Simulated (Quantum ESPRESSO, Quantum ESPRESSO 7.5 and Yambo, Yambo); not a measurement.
## Quasiparticle gap of BP (honeycomb monolayer) in Yambo

Wanted: ground state, empty states, screening and self-energy for BP (honeycomb monolayer).

Program: Quantum ESPRESSO 7.5 and Yambo 5.3.0. Level of theory: PBE and many-body steps on it, plane waves. Results are calculated unless marked as measured.

## 1. Set-up

The cell holds 2 atoms: 1 B and 1 P. Cell: a = 3.213 Å, b = 3.213 Å, c = 14.000 Å, α = 90.0°, β = 90.0°, γ = 120.0°. Vacuum lies along c.

The structure was relaxed with PBE. The runs that relaxed it are not among those shown.

## 2. Ground state

This step: Quantum ESPRESSO 7.5; DFT, PBE, plane waves, norm-conserving pseudopotentials.

The ground-state density comes first.

File pw.in:

```
&control
  calculation = 'scf'
  prefix = 'x'
  outdir = 'o'
  pseudo_dir = 'pseudo'
/
&system
  ibrav = 0
  nat = 2
  ntyp = 2
  ecutwfc = 68.0
  nbnd = 9
  force_symmorphic = .true.
/
&electrons
  conv_thr = 1e-10
  electron_maxstep = 80
  mixing_beta = 0.5
/
ATOMIC_SPECIES
  B 10.81 B.upf
  P 30.974 P.upf
CELL_PARAMETERS angstrom
  3.2129854180 -0.0000000000 0.0000000000
  -1.6064927090 2.7825269940 0.0000000000
  0.0000000000 0.0000000000 14.0000000000
ATOMIC_POSITIONS crystal
  B 0.3333333333 0.6666666667 0.5000000000
  P 0.6666666667 0.3333333333 0.5000000000
K_POINTS automatic
  12 12 1 0 0 0
```

Started as:

```
> OMP_NUM_THREADS=1 mpirun -n 8 pw.x -nk 8 -in pw.in > pw.out
```

Output:

```text
Program PWSCF v.7.5 starts

     This program is part of the open-source Quantum ESPRESSO suite
     for quantum simulation of materials; please cite
         "P. Giannozzi et al., J. Phys.:Condens. Matter 21 395502 (2009);
         "P. Giannozzi et al., J. Phys.:Condens. Matter 29 465901 (2017);
         "P. Giannozzi et al., J. Chem. Phys. 152 154105 (2020);
     in publications or presentations arising from this work. More details at
     Message from routine setup:
     using ibrav=0 with symmetry is DISCOURAGED, use correct ibrav instead

     G-vector sticks info

     bravais-lattice index     =            0
     lattice parameter (alat)  =       6.0717  a.u.
     unit-cell volume          =     844.6422 (a.u.)^3
     number of atoms/cell      =            2
     number of atomic types    =            2
     number of electrons       =         8.00
     number of Kohn-Sham states=            9
     kinetic-energy cutoff     =      68.0000  Ry
     charge density cutoff     =     272.0000  Ry
     scf convergence threshold =      1.0E-10
     mixing beta               =       0.5000
     number of iterations used =            8  plain     mixing
     Exchange-correlation= PBE
                           (   1   4   3   4   0   0   0)

     celldm(1)=   6.071662  celldm(2)=   0.000000  celldm(3)=   0.000000
     celldm(4)=   0.000000  celldm(5)=   0.000000  celldm(6)=   0.000000

     crystal axes: (cart. coord. in units of alat)
               a(1) = (   1.000000  -0.000000   0.000000 )
               a(2) = (  -0.500000   0.866025   0.000000 )
               a(3) = (   0.000000   0.000000   4.357318 )

     reciprocal axes: (cart. coord. in units 2 pi/alat)
               b(1) = (  1.000000  0.577350 -0.000000 )
               b(2) = (  0.000000  1.154701 -0.000000 )
               b(3) = ( -0.000000 -0.000000  0.229499 )
     Pseudo is Norm-conserving + core correction, Zval =  3.0
     Generated using ONCVPSP code by D. R. Hamann
     Using radial grid of 1534 points,  4 beta functions with:
     Pseudo is Norm-conserving + core correction, Zval =  5.0
     Generated using ONCVPSP code by D. R. Hamann
     Using radial grid of 1298 points,  6 beta functions with:
     B                 3.00    10.81000     B ( 1.00)
     P                 5.00    30.97400     P ( 1.00)

     12 Sym. Ops. (no inversion) found

   Cartesian axes

     site n.     atom                  positions (alat units)
         1        B      tau(   1) = (  -0.0000000   0.5773503   2.1786591  )
         2        P      tau(   2) = (   0.5000000   0.2886751   2.1786591  )

     number of k points=    19
                       cart. coord. in units 2pi/alat
        k(    1) = (   0.0000000   0.0000000   0.0000000), wk =   0.0138889
        k(    2) = (   0.0000000   0.0962250   0.0000000), wk =   0.0833333
        k(    3) = (   0.0000000   0.1924501   0.0000000), wk =   0.0833333
        k(    4) = (   0.0000000   0.2886751   0.0000000), wk =   0.0833333
        k(    5) = (   0.0000000   0.3849002   0.0000000), wk =   0.0833333
        k(    6) = (   0.0000000   0.4811252   0.0000000), wk =   0.0833333
        k(    7) = (   0.0000000  -0.5773503   0.0000000), wk =   0.0416667
        k(    8) = (   0.0833333   0.1443376   0.0000000), wk =   0.0833333
        k(    9) = (   0.0833333   0.2405626   0.0000000), wk =   0.1666667
        k(   10) = (   0.0833333   0.3367877   0.0000000), wk =   0.1666667
     [... 7 further rows ...]
        k(   18) = (   0.2500000   0.5292377   0.0000000), wk =   0.1666667
        k(   19) = (   0.3333333   0.5773503   0.0000000), wk =   0.0277778

     Dense  grid:    63979 G-vectors     FFT dimensions: (  32,  32, 144)

     Initial potential from superposition of free atoms

     starting charge       7.9996, renormalised to       8.0000
     Starting wfcs are    8 randomized atomic wfcs +    1 random wfcs

     per-process dynamical memory:    39.7 Mb

     Self-consistent Calculation

     iteration #  1     ecut=    68.00 Ry     beta= 0.50

     total energy              =     -19.70774208 Ry
     estimated scf accuracy    <       0.17788782 Ry

     iteration #  2     ecut=    68.00 Ry     beta= 0.50

     total energy              =     -19.73554158 Ry
     estimated scf accuracy    <       0.01867854 Ry

     iteration #  3     ecut=    68.00 Ry     beta= 0.50

     total energy              =     -19.73737878 Ry
     estimated scf accuracy    <       0.00226349 Ry

     iteration #  4     ecut=    68.00 Ry     beta= 0.50

     total energy              =     -19.73756345 Ry
     estimated scf accuracy    <       0.00012120 Ry

     iteration #  5     ecut=    68.00 Ry     beta= 0.50

     total energy              =     -19.73758012 Ry
     estimated scf accuracy    <       0.00001284 Ry

     iteration #  6     ecut=    68.00 Ry     beta= 0.50

     total energy              =     -19.73758206 Ry
     estimated scf accuracy    <       0.00000019 Ry

     iteration #  7     ecut=    68.00 Ry     beta= 0.50

     total energy              =     -19.73758225 Ry
     estimated scf accuracy    <       0.00000020 Ry

     iteration #  8     ecut=    68.00 Ry     beta= 0.50

     total energy              =     -19.73758226 Ry
     estimated scf accuracy    <       0.00000002 Ry

     iteration #  9     ecut=    68.00 Ry     beta= 0.50

     total energy              =     -19.73758227 Ry
     estimated scf accuracy    <          4.9E-10 Ry

     iteration # 10     ecut=    68.00 Ry     beta= 0.50

     total energy              =     -19.73758227 Ry
     estimated scf accuracy    <          3.5E-10 Ry

     iteration # 11     ecut=    68.00 Ry     beta= 0.50

     End of self-consistent calculation

          k = 0.0000 0.0000 0.0000 (  7899 PWs)   bands (ev):

   -16.1762  -6.6286  -4.1563  -4.1563   1.2673   2.1655   2.1655   2.5844
     2.9241

          k = 0.0000 0.0962 0.0000 (  7931 PWs)   bands (ev):

   -16.0708  -6.5141  -4.6920  -4.3600   1.3848   1.9744   2.5936   2.7150
     3.1795

          k = 0.0000 0.1925 0.0000 (  7968 PWs)   bands (ev):

   -15.7574  -6.1734  -5.9528  -4.8310   1.4594   1.8675   3.1026   3.6206
     3.7324

          k = 0.0000 0.2887 0.0000 (  8002 PWs)   bands (ev):

     [... further k-points ...]

     highest occupied, lowest unoccupied level (ev):    -2.4907   -1.5921

!    total energy              =     -19.73758227 Ry
     estimated scf accuracy    <          1.9E-12 Ry

     The total energy is the sum of the following terms:
     one-electron contribution =     -77.39277819 Ry
     hartree contribution      =      39.83664135 Ry
     xc contribution           =      -6.50502262 Ry
     ewald contribution        =      24.32357720 Ry

     convergence has been achieved in  11 iterations

     XML data file, charge density, pseudopotentials, collected wavefunctions

=------------------------------------------------------------------------------=
   JOB DONE.
=------------------------------------------------------------------------------=
```

Run time: 4.8 s. Hardware: 8 MPI ranks of Arm Neoverse V1, shared host; peak memory 0.61 GiB; 38 s of CPU time.

This step gave:

* total energy: -268.5435 eV
* gap: 0.8986 eV
* k of the valence top: 0.3333, 0.3333, 0
* k of the conduction bottom: 0.3333, 0.3333, 0
* least direct gap: 0.8986 eV

The gap is direct, at (0.333, 0.333, 0.000).

## 3. Bands along the symmetry lines

The cheap functional maps the bands first; the places of the edges decide which points the dearer methods must see.

File pw.in:

```
&control
  calculation = 'bands'
  prefix = 'x'
  outdir = 'o'
  pseudo_dir = 'pseudo'
/
&system
  ibrav = 0
  nat = 2
  ntyp = 2
  ecutwfc = 68.0
  nbnd = 10
  force_symmorphic = .true.
/
&electrons
  conv_thr = 1e-9
  electron_maxstep = 80
  diago_full_acc = .true.
  diago_thr_init = 5e-6
/
ATOMIC_SPECIES
  B 10.81 B.upf
  P 30.974 P.upf
CELL_PARAMETERS angstrom
  3.2129854180 -0.0000000000 0.0000000000
  -1.6064927090 2.7825269940 0.0000000000
  0.0000000000 0.0000000000 14.0000000000
ATOMIC_POSITIONS crystal
  B 0.3333333333 0.6666666667 0.5000000000
  P 0.6666666667 0.3333333333 0.5000000000
K_POINTS crystal
  25
  0.00000000 0.00000000 0.00000000 1
  0.06250000 0.00000000 0.00000000 1
  0.12500000 0.00000000 0.00000000 1
  0.18750000 0.00000000 0.00000000 1
  0.25000000 0.00000000 0.00000000 1
  0.31250000 0.00000000 0.00000000 1
  0.37500000 0.00000000 0.00000000 1
  0.43750000 0.00000000 0.00000000 1
  0.50000000 0.00000000 0.00000000 1
  0.47916667 0.04166667 0.00000000 1
  0.45833333 0.08333333 0.00000000 1
  0.43750000 0.12500000 0.00000000 1
  0.41666666 0.16666666 0.00000000 1
  0.39583333 0.20833333 0.00000000 1
  0.37500000 0.25000000 0.00000000 1
  0.35416666 0.29166666 0.00000000 1
  0.33333333 0.33333333 0.00000000 1
  0.29166666 0.29166666 0.00000000 1
  0.25000000 0.25000000 0.00000000 1
  0.20833333 0.20833333 0.00000000 1
  0.16666666 0.16666666 0.00000000 1
  0.12500000 0.12500000 0.00000000 1
  0.08333333 0.08333333 0.00000000 1
  0.04166667 0.04166667 0.00000000 1
  0.00000000 0.00000000 0.00000000 1
```

Output:

```text
[banner, memory and clock lines left out]
Program PWSCF v.7.5 starts

     Atomic positions and unit cell read from directory:
     o/x.save/

     Message from routine setup:
     using ibrav=0 with symmetry is DISCOURAGED, use correct ibrav instead

     G-vector sticks info

     bravais-lattice index     =            0
     lattice parameter (alat)  =       6.0717  a.u.
     unit-cell volume          =     844.6422 (a.u.)^3
     number of atoms/cell      =            2
     number of atomic types    =            2
     number of electrons       =         8.00
     number of Kohn-Sham states=           10
     kinetic-energy cutoff     =      68.0000  Ry
     charge density cutoff     =     272.0000  Ry
     Exchange-correlation= PBE
                           (   1   4   3   4   0   0   0)

     celldm(1)=   6.071662  celldm(2)=   0.000000  celldm(3)=   0.000000
     celldm(4)=   0.000000  celldm(5)=   0.000000  celldm(6)=   0.000000

     crystal axes: (cart. coord. in units of alat)
               a(1) = (   1.000000  -0.000000   0.000000 )
               a(2) = (  -0.500000   0.866025   0.000000 )
               a(3) = (   0.000000   0.000000   4.357318 )

     reciprocal axes: (cart. coord. in units 2 pi/alat)
               b(1) = (  1.000000  0.577350 -0.000000 )
               b(2) = (  0.000000  1.154701 -0.000000 )
               b(3) = ( -0.000000 -0.000000  0.229499 )
     Pseudo is Norm-conserving + core correction, Zval =  3.0
     Generated using ONCVPSP code by D. R. Hamann
     Using radial grid of 1534 points,  4 beta functions with:
     Pseudo is Norm-conserving + core correction, Zval =  5.0
     Generated using ONCVPSP code by D. R. Hamann
     Using radial grid of 1298 points,  6 beta functions with:
     B                 3.00    10.81000     B ( 1.00)
     P                 5.00    30.97400     P ( 1.00)

     12 Sym. Ops. (no inversion) found

   Cartesian axes

     site n.     atom                  positions (alat units)
         1        B      tau(   1) = (  -0.0000000   0.5773503   2.1786591  )
         2        P      tau(   2) = (   0.5000000   0.2886751   2.1786591  )

     number of k points=    25
                       cart. coord. in units 2pi/alat
        k(    1) = (   0.0000000   0.0000000   0.0000000), wk =   0.0800000
        k(    2) = (   0.0625000   0.0360844   0.0000000), wk =   0.0800000
        k(    3) = (   0.1250000   0.0721688   0.0000000), wk =   0.0800000
[...]
[... 13 further rows ...]
        k(   24) = (   0.0416667   0.0721688   0.0000000), wk =   0.0800000
        k(   25) = (   0.0000000   0.0000000   0.0000000), wk =   0.0800000

     Dense  grid:    63979 G-vectors     FFT dimensions: (  32,  32, 144)

     The potential is recalculated from file :
     o/x.save/charge-density

     Starting wfcs are    8 randomized atomic wfcs +    2 random wfcs

     Band Structure Calculation

     End of band structure calculation

          k = 0.0000 0.0000 0.0000 (  7899 PWs)   bands (ev):

   -16.1762  -6.6286  -4.1563  -4.1563   1.2673   2.1655   2.1655   2.5844
     2.9241   3.3345

          k = 0.0625 0.0361 0.0000 (  7929 PWs)   bands (ev):

   -16.1168  -6.5641  -4.4677  -4.2746   1.3347   2.0485   2.4102   2.6579
     3.0912   3.5638

          k = 0.1250 0.0722 0.0000 (  7946 PWs)   bands (ev):

   -15.9396  -6.3716  -5.2669  -4.5775   1.5000   1.8247   2.8776   3.0904
     3.3767   4.2770

[...]
k = 0.0417 0.0722 0.0000 (  7928 PWs)   bands (ev):

   -16.0971  -6.5427  -4.5589  -4.3193   1.3570   2.0477   2.4464   2.6824
     3.1353   3.6533

          k = 0.0000 0.0000 0.0000 (  7899 PWs)   bands (ev):

   -16.1762  -6.6286  -4.1563  -4.1563   1.2673   2.1655   2.1655   2.5844
     2.9241   3.3345

     XML data file, pseudopotentials, collected wavefunctions
```

The job ended after 2.9 s (8 MPI ranks; peak memory 0.48 GiB; 23 s of CPU time).

Numbers from this step:

* gap: 0.8986 eV
* k of the valence top: 0.3333, 0.3333, 0
* k of the conduction bottom: 0.3333, 0.3333, 0
* least direct gap: 0.8986 eV

The gap is 0.899 eV, as in the run before at this level.

The electronic bands at the labelled points (eV, zero at the top of the highest filled band; v1 is the highest filled band, c1 the lowest empty one):

```tsv
point	v4	v3	v2	v1	c1	c2	c3	c4
Γ	-13.69	-4.14	-1.67	-1.67	3.76	4.66	4.66	5.08
halfway	-12.76	-4.97	-3.13	-2.86	3.54	4.96	5.12	6.26
M	-10.90	-8.32	-3.65	-1.05	1.48	2.84	7.84	8.78
halfway	-10.66	-8.12	-5.00	-0.71	1.39	4.83	7.55	8.05
K	-10.26	-7.91	-6.26	0.00	0.90	6.40	7.27	8.46
halfway	-12.46	-5.29	-3.79	-2.80	4.55	4.83	5.39	6.45
Γ	-13.69	-4.14	-1.67	-1.67	3.76	4.66	4.66	5.08
```

The electronic bands as a text plot (rows in eV, shown from -8.0 to 5.4 only):

```
    5.1 |++++++   +++                            ++++++      ++++
    4.6 |+++++++++                 +                +++++++++++++
    4.0 |+++++++++   ++          ++                       +++++++
    3.5 |         +++++         +                +++
    2.9 |              +++++++++
    2.3 |                                     +++
    1.8 |                 ++
    1.2 |                   +++++++++++++  +++
    0.7 |                                ++
    0.1 |                              ****
   -0.5 |                          ****    ***
   -1.0 |                   *******           ***
   -1.6 |****             **                                 ****
   -2.1 | *****        ***                       ***      ******
   -2.7 |    **********                             ***
   -3.2 |         ********                             ******
   -3.8 | ********        *******                   ***   ******
   -4.4 |*                       **              ***   ***      *
   -4.9 |         ***              *
   -5.5 |                           **        ***   ***
   -6.0 |            **               ********
   -6.6 |                                        ***
   -7.2 |              ***                    ***
   -7.7 |                 **          ********
         Γ                   M           K                      Γ
```

## 4. Empty states on the mesh, 6×6×1 mesh, 62 bands

The sums over transitions need many empty states on a uniform mesh; this step solves for them.

File pw.in:

```
&control
  calculation = 'nscf'
  prefix = 'x'
  outdir = 'o'
  pseudo_dir = 'pseudo'
/
&system
  ibrav = 0
  nat = 2
  ntyp = 2
  ecutwfc = 68.0
  nbnd = 62
  force_symmorphic = .true.
/
&electrons
  conv_thr = 1e-9
  electron_maxstep = 80
  diago_full_acc = .true.
  diago_thr_init = 5e-6
/
ATOMIC_SPECIES
  B 10.81 B.upf
  P 30.974 P.upf
CELL_PARAMETERS angstrom
  3.2129854180 -0.0000000000 0.0000000000
  -1.6064927090 2.7825269940 0.0000000000
  0.0000000000 0.0000000000 14.0000000000
ATOMIC_POSITIONS crystal
  B 0.3333333333 0.6666666667 0.5000000000
  P 0.6666666667 0.3333333333 0.5000000000
K_POINTS automatic
  6 6 1 0 0 0
```

Started as:

```
> OMP_NUM_THREADS=1 mpirun -n 8 pw.x -nk 4 -in pw.in > pw.out
```

Output:

```text
[banner, memory and clock lines left out]
Program PWSCF v.7.5 starts

     Atomic positions and unit cell read from directory:
     o/x.save/

     Message from routine setup:
     using ibrav=0 with symmetry is DISCOURAGED, use correct ibrav instead

     bravais-lattice index     =            0
     lattice parameter (alat)  =       6.0717  a.u.
     unit-cell volume          =     844.6422 (a.u.)^3
     number of atoms/cell      =            2
     number of atomic types    =            2
     number of electrons       =         8.00
     number of Kohn-Sham states=           62
     kinetic-energy cutoff     =      68.0000  Ry
     charge density cutoff     =     272.0000  Ry
     Exchange-correlation= PBE
                           (   1   4   3   4   0   0   0)

     celldm(1)=   6.071662  celldm(2)=   0.000000  celldm(3)=   0.000000
     celldm(4)=   0.000000  celldm(5)=   0.000000  celldm(6)=   0.000000

     crystal axes: (cart. coord. in units of alat)
               a(1) = (   1.000000  -0.000000   0.000000 )
               a(2) = (  -0.500000   0.866025   0.000000 )
               a(3) = (   0.000000   0.000000   4.357318 )

     reciprocal axes: (cart. coord. in units 2 pi/alat)
               b(1) = (  1.000000  0.577350 -0.000000 )
               b(2) = (  0.000000  1.154701 -0.000000 )
               b(3) = ( -0.000000 -0.000000  0.229499 )
     Pseudo is Norm-conserving + core correction, Zval =  3.0
     Generated using ONCVPSP code by D. R. Hamann
     Using radial grid of 1534 points,  4 beta functions with:
     Pseudo is Norm-conserving + core correction, Zval =  5.0
     Generated using ONCVPSP code by D. R. Hamann
     Using radial grid of 1298 points,  6 beta functions with:
     B                 3.00    10.81000     B ( 1.00)
     P                 5.00    30.97400     P ( 1.00)

     12 Sym. Ops. (no inversion) found

   Cartesian axes

     site n.     atom                  positions (alat units)
         1        B      tau(   1) = (  -0.0000000   0.5773503   2.1786591  )
         2        P      tau(   2) = (   0.5000000   0.2886751   2.1786591  )

     number of k points=     7
                       cart. coord. in units 2pi/alat
        k(    1) = (   0.0000000   0.0000000   0.0000000), wk =   0.0555556
        k(    2) = (   0.0000000   0.1924501   0.0000000), wk =   0.3333333
        k(    3) = (   0.0000000   0.3849002   0.0000000), wk =   0.3333333
        k(    4) = (   0.0000000  -0.5773503   0.0000000), wk =   0.1666667
        k(    5) = (   0.1666667   0.2886751   0.0000000), wk =   0.3333333
        k(    6) = (   0.1666667   0.4811252   0.0000000), wk =   0.6666667
        k(    7) = (   0.3333333   0.5773503   0.0000000), wk =   0.1111111

     Dense  grid:    63979 G-vectors     FFT dimensions: (  32,  32, 144)

     The potential is recalculated from file :
     o/x.save/charge-density

     Starting wfcs are    8 randomized atomic wfcs +   54 random wfcs

     Band Structure Calculation

     End of band structure calculation

          k = 0.0000 0.0000 0.0000 (  7899 PWs)   bands (ev):

   -16.1762  -6.6286  -4.1563  -4.1563   1.2673   2.1655   2.1655   2.5844
     2.9241   3.3344   5.5480   6.1197   6.2317  10.2749  10.2751  11.0853
    11.0853  11.1306  15.9255  16.6380  16.6380  17.3054  18.5728  20.0274
[...]
27.3612  28.9780  29.3905  29.3905  29.9669  30.0261

          k = 0.0000 0.1925 0.0000 (  7968 PWs)   bands (ev):

[...]
29.1090  29.1262  29.3012  29.4919  29.7706  30.4848

          k = 0.0000 0.3849 0.0000 (  7982 PWs)   bands (ev):

[...]
23.1326  25.0374  25.7139  25.8094  25.8855  25.9203  26.7400  27.6153
    27.6416  28.9734  29.1792  29.3137  30.6233  30.8557  31.0286  31.0329
    31.6434  31.7528  31.8997  32.0929  32.9647  33.3527

          k = 0.0000-0.5774 0.0000 (  8014 PWs)   bands (ev):

     [... further k-points ...]

     highest occupied, lowest unoccupied level (ev):    -2.4907   -1.5921

     XML data file, pseudopotentials, collected wavefunctions
```

Elapsed: 3.9 s, on 8 MPI ranks; peak memory 0.55 GiB.

Numbers from this step:

```yaml
gap: 0.8986 eV
k_of_the_valence_top: 0.3333, 0.3333, 0
k_of_the_conduction_bottom: 0.3333, 0.3333, 0
least_direct_gap: 0.8986 eV
k_points_computed: 7
lowest_point_of_the_top_converged_band_above_the_valence_top: 32.52 eV
```

On this mesh the gap is 0.899 eV.

(Part 1 of 2 ends here.)

[Paths, hosts, dates, memory and timing lines, banners, echoed tables and standing remarks are left out of the program output.]

[Logs are printed without paths, hosts, clocks, repeated set-up lines and the standing remarks that a program may print on its own settings, such as how far it seeks lower states.]

[Runs of the session that timed out or met a known fault of the program may be left out.]

[Hosts, paths, dates, database ids (printed as entryN), source tags and the programs' standing remarks are cut or masked in the printed files.]
